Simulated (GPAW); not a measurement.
**1 ML Co on Nb(001), 3 substrate layers: one coupling from two orders, and a test**

Aim: get Heisenberg couplings of 1 ML Co on Nb(001), 3 substrate layers from the energies of collinear orders, with pencil and paper, and test them on an order left out of the fit.

Program: GPAW 26.7.0. Level of theory: PBE; plane waves with GPAW's PAW setups, scalar-relativistic. Results are calculated unless marked as measured.

## Step 1: Starting point

The cell holds 4 atoms: 3 Nb and 1 Co. Its edges and angles: a = 3.328 Å, b = 3.328 Å, c = 18.633 Å, α = 90.0°, β = 90.0°, γ = 90.0°. pseudomorphic film on the substrate's lattice, hard-sphere layer spacings, unrelaxed, 14 A of vacuum. Vacuum lies along c.

Structure file:

```cif
data_structure
_symmetry_space_group_name_H-M 'P 1'
_symmetry_Int_Tables_number 1
_cell_length_a 3.3279
_cell_length_b 3.3279
_cell_length_c 18.6333
_cell_angle_alpha 90.000
_cell_angle_beta 90.000
_cell_angle_gamma 90.000
_cell_volume 206.36
loop_
_atom_site_label
_atom_site_type_symbol
_atom_site_fract_x
_atom_site_fract_y
_atom_site_fract_z
_atom_site_occupancy
Nb1 Nb 0.00000 0.00000 0.37567 1
Nb2 Nb 0.50000 0.50000 0.46497 1
Nb3 Nb 0.00000 0.00000 0.55427 1
Co4 Co 0.50000 0.50000 0.62433 1
```

## Step 2: The parallel order

All energies count from this run.

order1.py

```python
import json
import numpy as np
from ase import Atoms
from ase.parallel import paropen, parprint
from gpaw import GPAW

atoms = Atoms(['Nb', 'Nb', 'Nb', 'Co'],
    cell=[[3.3279, 0.0, 0.0],
         [0.0, 3.3279, 0.0],
         [0.0, 0.0, 18.633329]],
    scaled_positions=[[0.0, 0.0, 0.375671],
         [0.5, 0.5, 0.464971],
         [0.0, 0.0, 0.55427],
         [0.5, 0.5, 0.624329]],
    pbc=True,
    magmoms=[0.0, 0.0, 0.0, 2.0])
atoms.calc = GPAW(mode={'name': 'pw', 'ecut': 500},
    xc='PBE',
    kpts={'size': (10, 10, 1), 'gamma': True},
    occupations={'name': 'fermi-dirac', 'width': 0.05},
    convergence={'density': 1e-05, 'energy': 1e-05},
    maxiter=250,
    symmetry={'tolerance': 1e-4},
    txt='order1.txt')
e = atoms.get_potential_energy(force_consistent=True)
res = {'free_energy': e, 'energy_sigma0': atoms.get_potential_energy(), 'fermi_energy': atoms.calc.get_fermi_level()}
res['moments'] = atoms.get_magnetic_moments().tolist()
res['total'] = atoms.get_magnetic_moment()
parprint('site moments (muB):', np.round(res['moments'], 3))
parprint(f"total moment: {res['total']:.3f} muB")
parprint(f'free energy: {e:.6f} eV')
atoms.calc.write('order1.gpw')
with paropen('results.json', 'w') as f:
    json.dump(res, f)
```

Command:

```bash
$ OMP_NUM_THREADS=1 mpirun -n 4 gpaw python order1.py > order1.log
```

What it wrote:

```text
site moments (muB): [-0.056  0.032 -0.152  1.141]
total moment: 0.877 muB
free energy: -35.816312 eV

--- order1.txt ---
Input parameters:
  mode=PW(ecut=500),
  convergence={'density': 1e-05, 'energy': 1e-05},
  kpts=MonkhorstPack(size=(10, 10, 1), gamma=True),
  maxiter=250,
  occupations=Occupations(name='fermi-dirac', width=0.05),
  symmetry=Symmetry(tolerance=0.0001),
  xc=XC(name='PBE')

[...]
|         18 |        -0.419 |     1.000 |         0.204 |     1.000 |
[...]
|         27 |         1.992 |     0.000 |         1.927 |     0.000 |
|         28 |         1.992 |     0.000 |         1.927 |     0.000 |
|         29 |         2.690 |     0.000 |         2.833 |     0.000 |
|        ... |               |           |               |           |
|         33 |         4.175 |     0.000 |         4.152 |     0.000 |

No gap
No difference between direct/indirect transitions

[key lines of the parts left out:]
Free energy:     -35.816312
Converged in 29 steps
dipole moment: (-24.362519, -24.362519, -0.063478)  # |e|*Ang
Fermi level: 1.044
```

It took 1.7 min on 4 MPI ranks of Arm Neoverse V1, shared host; peak memory 1.1 GiB; 7 min of CPU time.

Spin moment in the augmentation sphere by atom:

```
atom  spin moment in the augmentation sphere (μB)
 Nb1                                        -0.06
 Nb2                                         0.03
 Nb3                                        -0.15
 Co4                                         1.14
```

Read from the output:

- magnetization: 0.8769 μB
- final state: ferromagnetic

After 29 cycles the largest moment stands at 1.14 μB.

## Step 3: The orders used for the fit

The other orders were run with the same settings, on meshes that hold the same points. Free energies (smearing 0.05 eV, its entropy term included) are divided by the number of Co atoms; q is in fractions of the reciprocal vectors of the first run's cell.

| order | atoms | mesh | free energy (eV) | eV per Co | largest moment (μB) |
| --- | --- | --- | --- | --- | --- |
| F + | 4 | 10×10×1 | -35.8163 | -35.8163 | 1.14 |
| AF q=(1/2,1/2,0) +- | 8 | 5×10×1 | -71.6861 | -35.8431 | 1.30 |

## Step 4: Counting neighbours

With E = −Σ J e_i·e_j over ordered pairs of unit vectors, turning a neighbour from parallel to opposed costs 2J a Co atom. So an order lies 2 Σ n J over the parallel one, n being the opposed neighbours in each shell.

```csv
shell,distance (Å),neighbours,"opposed in AF q=(1/2,1/2,0) +-","opposed in AF q=(0,1/2,0) +-"
J1,3.33,4,4,2
J2,4.71,4,0,4
```

Only J1 is kept.

## Step 5: Solving

```
2 × 4 × J1 = -26.75 meV    (AF q=(1/2,1/2,0) +-)
J1 = -3.34 meV
```

## Step 6: The test

The couplings now give the orders that were left out:

```
2 × 2 × (-3.34) = -13.36 meV    (AF q=(0,1/2,0) +-)
```

The runs themselves:

```
            order  atoms    mesh  free energy (eV)  eV per Co  largest moment (μB)  over the parallel order (meV)  foretold (meV)
AF q=(0,1/2,0) +-      8  10×5×1          -71.6288   -35.8144                 1.11                          +1.93          -13.36
```

## Step 7: One more shell

The miss asks for the next shell, which takes one more order into the fit and leaves none for a test.

```
2 × 4 × J1 = -26.75 meV    (AF q=(1/2,1/2,0) +-)
2 × 2 × J1 + 2 × 4 × J2 = +1.93 meV    (AF q=(0,1/2,0) +-)
J1 = -3.34 meV
J2 = +1.91 meV
```

## Step 8: Results

| Item | Value |
| --- | --- |
| J1 (Co–Co at 3.33 Å) | -3.34 meV |
| largest miss on the orders left out | 15 meV |
| J1 with 2 shells | -3.34 meV |
| J2 with 2 shells | 1.91 meV |

What this shows: The model misses the order left out by 15 meV, 53 % of the span of the orders, so it fails: these couplings alone don't describe the crystal. With the next shell added the couplings are J1 = -3.34 and J2 = +1.91 meV, untested. The first dropped shell that the test feels is J2 at 4.71 Å. The site moments spread by 15 % over the orders, so moments are not rigid and part of the miss lies outside a spin model. In a metal couplings reach far, and the mesh was not tested. The couplings are effective ones: further shells with opposed neighbours are folded into them or show in the miss. No mean-field temperature is given: it needs a model that holds, an unfrustrated order and couplings in all three dimensions.

[Logs and program files are shortened in this print: banners, set-up blocks, solver, clock and traceback lines can be left out without a mark of their own.]

[Logs are printed without paths, hosts, clocks, repeated set-up lines and the standing remarks that a program may print on its own settings, such as how far it seeks lower states.]

[Hosts, paths, dates, database ids (printed as entryN), source tags and the programs' standing remarks are cut or masked in the printed files.]

[Where a cell is said to come from a database of computed structures, the database is the Materials Project.]
